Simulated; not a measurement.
# Li2TeH2O (built on the sites of a database entry of LiHO): phonon inputs changed, part 3 of 3

Wanted: the effect of changed and faulty phonon settings on Li2TeH2O (built on the sites of a database entry of LiHO).

DFT PBEsol, scalar-relativistic, plane waves, PAW.

So far, highest frequency on the path or at a solved wavevector (cm⁻¹): step 3 (the dispersion) 3565.

The structure was built from a prototype and need not be the compound's stable phase.

## 5. Test: Gaussian smearing 0.01 eV

The change under test: Gaussian smearing 0.01 eV. Smearing changes how the states near the Fermi level or the gap screen a displacement. Against the base run the input also has a 2×2×2 q mesh.

input.yaml reads:

```yaml
crystal:
  lattice:
    - [4.244766006, 0.0, 0.0]
    - [0.0, 4.244766006, 0.0]
    - [0.0, 0.0, 4.2805578995]
  atoms:
    - { symbol: Li, position: [0.0, 0.0, 0.1464530351] }
    - { symbol: Li, position: [0.5, 0.5, 0.1464530351] }
    - { symbol: H, position: [0.0, 0.5, 0.4478791557] }
    - { symbol: H, position: [0.5, 0.0, 0.323172483] }
    - { symbol: O, position: [0.0, 0.5, 0.2185863985] }
    - { symbol: Te, position: [0.5, 0.0, 0.7174558926] }
kpoints:
  mp_grid: { grid: [8, 8, 8] }
hamiltonian:
  xc: pbesol
scf:
  occupations: { method: gaussian, width: 0.01 }
output:
  eigenvalues: true
phonons:
  method: dfpt
  qmesh: [2, 2, 2]
  temperatures: { t_max: 1000, t_step: 50 }
  qpath:
    path:
      - [[0.0, 0.0, 0.0], [0.0, 0.5, 0.0], [0.5, 0.5, 0.0], [0.0, 0.0, 0.0], [0.0, 0.0, 0.5], [0.0, 0.5, 0.5], [0.5, 0.5, 0.5], [0.0, 0.0, 0.5]]
      - [[0.0, 0.5, 0.0], [0.0, 0.5, 0.5]]
      - [[0.5, 0.5, 0.0], [0.5, 0.5, 0.5]]
    npoints: 10
```

On the command line:

```
dft run input.yaml --threads 8 --pin off --max-ram 14336MiB --backend cpu --events-out ev --progress --plain --runs-dir out
```

Numbers of over 12 decimals in the logs are rounded to 6 here.

The log of the run:

```text
[...]
Crystal: 6 atoms, lattice volume = 77.127 Å³
Basis set: ecut = 420 eV, 1511 PW (Γ), exchange–correlation on 60×60×60 points (8 copies of the dense FFT grid, shifted against one another)
Bands: 21, of which v1, the nominal top of the filled ones, is band 15 counted from 1 (14 counted from 0)
Symmetry: 8 space group operations
k-points: 75 of 512 (time reversal used)
[...]
SCF iter   1: F=—  HF=-7902.180484 eV  |F-HF|=—  |Δ(HF+E_count)|=         —  Δρ=7.31e-3  dr2=4.01e-2  ethr=1.77e-3  ⟨swp⟩=7.0  Hψ=8764  notcnv=0
[...]
SCF iter  11: F=-7902.165834 eV  HF=-7902.165834 eV  |F-HF|=0.00e0  |Δ(HF+E_count)|=  2.73e-12  Δρ=3.08e-8  dr2=1.15e-12  ethr=1.00e-12  ⟨swp⟩=10.9  Hψ=7971  notcnv=0
SCF 1 converged in 11 iterations: F = -7902.165834 eV  dr2 = 1.15e-12
[...]
SCF iter   6: F=-7902.165834 eV  HF=-7902.165834 eV  |F-HF|=9.09e-13  |Δ(HF+E_count)|=  4.55e-12  Δρ=7.47e-8  dr2=3.92e-12  ethr=1.00e-12  ⟨swp⟩=2.4  Hψ=3058  notcnv=0
SCF 2 converged in 6 iterations: F = -7902.165834 eV  dr2 = 3.92e-12
k-points: 170 of 512 (irreducible under 2 space group operations, time reversal used)
[...]
SCF iter   3: F=-7902.165834 eV  HF=-7902.165834 eV  |F-HF|=4.18e-11  |Δ(HF+E_count)|=  2.82e-11  Δρ=2.38e-7  dr2=5.04e-11  ethr=1.00e-12  ⟨swp⟩=8.0  Hψ=15820  notcnv=0
SCF 3 converged in 3 iterations: F = -7902.165834 eV  dr2 = 5.04e-11
[...]
Bands: 16, of which v1, the nominal top of the filled ones, is band 15 counted from 1 (14 counted from 0)
k-points: 126 of 1728 (time reversal used)
[...]
Eigensolver: Dense (126 Hₖ)
SCF iter   1: F=—  HF=-7902.167796 eV  |F-HF|=—  |Δ(HF+E_count)|=         —  Δρ=3.38e-4  dr2=1.63e-5  ethr=1.00e-1
[...]
SCF iter   4: F=-7902.167801 eV  HF=-7902.167801 eV  |F-HF|=1.00e-9  |Δ(HF+E_count)|=   4.38e-7  Δρ=2.78e-6  dr2=4.48e-9  ethr=2.13e-9
SCF 1 converged in 4 iterations: F = -7902.167801 eV  dr2 = 4.48e-9
[...]
SCF converged after 11 iterations
Free energy (F): -7902.165834 eV
[...]
Internal energy: -7902.165834 eV  (E = F + TS)
E sigma→0 (E₀):  -7902.165834 eV
Fermi energy:    4.713731 eV
[...]
--- Band table (eV; the first three rows and the last of 75) ---
  k-point 0: bands = [... 11 lower, 1.4317, 1.4317, 4.3706, 4.3706, 4.9853, 8.1825, 9.7515, 12.9728, ... 2 higher]
  k-point 1: bands = [... 11 lower, 1.4761, 1.4761, 4.3648, 4.3648, 5.7616, 8.4057, 9.7103, 12.0673, ... 2 higher]
  k-point 2: bands = [... 11 lower, 1.5889, 1.5889, 4.3461, 4.3461, 7.2927, 9.0833, 9.6147, 10.9163, ... 2 higher]
  k-point 74: bands = [... 11 lower, 1.7623, 1.7623, 2.4674, 2.4674, 9.7518, 9.7518, 9.9190, 11.6421, ... 2 higher]
[...]
ASR residual: 2.745e-4 → 0.000e0 eV/Å²; symmetrization residual: 1.728e-6 eV/Å²
  ASR residual per site (eV/Å²): 2.74e-4 2.74e-4 8.47e-6 9.10e-6 1.23e-4 3.11e-6
[...]
ε∞ (high-frequency dielectric tensor):
        4.993774     0.000000     0.000000
        0.000000     4.993774     0.000000
        0.000000     0.000000     6.583049
[...]
Born effective charges Z* (e; rows j = field, columns β = displacement):
    site 0:
         1.20861    0.00000    0.00000
         0.00000    0.93302    0.00000
         0.00000    0.00000    1.44360
    site 1:
         0.93302    0.00000    0.00000
         0.00000    1.20861    0.00000
         0.00000    0.00000    1.44360
    site 2:
         0.50680    0.00000    0.00000
         0.00000    0.50680    0.00000
         0.00000    0.00000    0.11154
    site 3:
         0.10834    0.00000   -0.00000
         0.00000    0.10834    0.00000
        -0.00000    0.00000   -0.39276
    site 4:
        -1.85799   -0.00000   -0.00000
        -0.00000   -1.85799   -0.00000
        -0.00000   -0.00000   -1.54743
    site 5:
        -0.89878    0.00000   -0.00000
        -0.00000   -0.89878   -0.00000
        -0.00000    0.00000   -1.05855
  Z* charge neutrality: 1.522e-3 e pre-enforcement
[...]
optical modes at Γ without the LO–TO term, one row a degenerate level:
      ω (cm⁻¹)  modes    IR ((D/Å)²/amu)
       -311.73      2             1.2757
        156.26      2             5.6686
        157.11      1             4.4117
        188.81      1             0.0000
        203.41      2             9.7607
        293.15      1            12.8638
        368.67      2             7.2546
        680.09      2            14.0828
       1819.11      1             3.1459
       3563.96      1             0.9051
  optical modes at Γ + LO–TO along q̂ = [1.0000, 0.0000, 0.0000]:
      ω (cm⁻¹)  modes    IR ((D/Å)²/amu)
       -311.73      1             0.6378
       -307.90      1             0.2870
        156.26      1             2.8343
        157.11      1             4.4117
        170.26      1             0.1944
        188.81      1             0.0000
        203.41      1             4.8803
        260.84      1             3.5408
        293.15      1            12.8638
[...]
optical modes at Γ + LO–TO along q̂ = [0.0000, 1.0000, 0.0000]:
      ω (cm⁻¹)  modes    IR ((D/Å)²/amu)
[...]
1819.11      1             3.1459
       3563.96      1             0.9051
  optical modes at Γ + LO–TO along q̂ = [0.0000, 0.0000, 1.0000]:
      ω (cm⁻¹)  modes    IR ((D/Å)²/amu)
       -311.73      2             1.2757
        156.26      2             5.6686
        183.76      1             0.9739
        188.81      1             0.0000
        203.41      2             9.7607
        368.67      2             7.2546
        386.14      1            16.1463
        680.09      2            14.0828
       1822.82      1             3.2881
       3564.49      1             0.9182
--- Phonons (arbitrary-q DFPT): 6 irreducible q on the 2×2×2 mesh ---
[...]
interpolated dispersion: 94 rows × 18 modes
[...]
```

Run time: 73 s. Hardware: 8 threads of AMD EPYC 9R45, shared host; peak memory 1.5 GiB.

This step gave:

```yaml
miss_of_the_charge_sum_rule: 0.001522 e
estimated_error_of_the_dielectric_tensor: 0.02408
estimated_error_of_the_born_charges: 0.01758 e
mean_high_frequency_dielectric_constant: 5.524
largest_born_charge_third_of_the_trace: -1.754 e
top_of_the_zone_centre_spectrum_with_the_field: 3564 cm⁻¹
```

Frequencies (cm⁻¹) solved at each irreducible wavevector; negative means imaginary. Frequencies by wavevector, by row:

```
q in reciprocal lattice units  star  mode 1  mode 2  mode 3  mode 4  mode 16  mode 17  mode 18
                        0 0 0     1  -311.7  -311.7       0       0    680.1     1819     3564
                     0 0 -0.5     1  -118.5  -118.5    93.5   115.9    676.3     1960     3565
                     0 -0.5 0     2  -296.4  -290.8    62.4      76      722     1818     3564
                  0 -0.5 -0.5     2  -112.3    29.4    41.2     117    751.5     1952     3565
                  -0.5 -0.5 0     1  -314.1  -314.1   -19.5    64.4    687.5     1817     3564
               -0.5 -0.5 -0.5     1   -12.3    29.9    29.9    89.3    685.7     1952     3564
```

Without the LO-TO term. Patterns of degenerate modes are one choice out of their space. Modes at Γ, with each element's share of the kinetic energy (negative means imaginary):

```
mode  frequency (cm⁻¹)  symmetry  Li %  H %  O %  Te %
   1            -311.7         E     3   87    5     5
   2            -311.7         E     3   87    5     5
   3               0.0  acoustic     9    1   10    80
   4               0.0  acoustic     9    1   10    80
   5               0.0  acoustic     9    1   10    80
   6             156.3         E    80   10    3     8
   7             156.3         E    80   10    3     8
   8             157.1        A1    53    2   27    19
   9             188.8        B1   100    0    0     0
  10             203.4         E    11    6   78     5
  11             203.4         E    11    6   78     5
  12             293.1        A1    38    3   58     1
  13             368.7         E    96    1    1     2
  14             368.7         E    96    1    1     2
  15             680.1         E     2   94    4     0
  16             680.1         E     2   94    4     0
  17            1819.1        A1     0   99    0     1
  18            3564.0        A1     0   94    6     0
```

With Gaussian smearing 0.01 eV the modes at Γ move by less than 0.1 cm⁻¹. The gap is many times the width, so the smearing changes the occupations by next to nothing.

## 6. Results

```yaml
highest_optical_mode_at_the_zone_centre_no_lo_to_term_base: 3564 cm⁻¹
lowest_optical_zone_centre_mode_base: -312 cm⁻¹
highest_optical_mode_at_the_zone_centre_no_lo_to_term_gaussian_smearing_0p01_ev: 3564 cm⁻¹
lowest_optical_zone_centre_mode_gaussian_smearing_0p01_ev: -312 cm⁻¹
```

**Reading.** Of the tests that ran, the largest move (104.3 cm⁻¹) comes with Fermi-Dirac smearing 1 eV. With Fermi-Dirac smearing 1 eV the modes at Γ move by up to 104.3 cm⁻¹, and the result is not to be trusted. With Gaussian smearing 0.01 eV the modes at Γ move by less than 0.1 cm⁻¹. The gap is many times the width, so the smearing changes the occupations by next to nothing. The base run itself has imaginary modes: it ran to its end, but the structure is not a minimum. The program warns that the interpolation holds no quadrupole term, so branches close to Γ can be off in this crystal. Spin-orbit coupling is left out, which can matter for the heavy elements here. A phonon run warned that its eigensolver left some bands unconverged in a pass. The starting cell was built on a prototype and not taken from a measurement, so the phase need not exist. These are harmonic frequencies at zero temperature: anharmonic shifts, linewidths and thermal expansion are left out.

[Logs are printed without paths, hosts, clocks, repeated set-up lines and the standing remarks that a program may print on its own settings, such as how far it seeks lower states.]

[Hosts, paths, dates, database ids (printed as entryN), source tags and the programs' standing remarks are cut or masked in the printed files.]
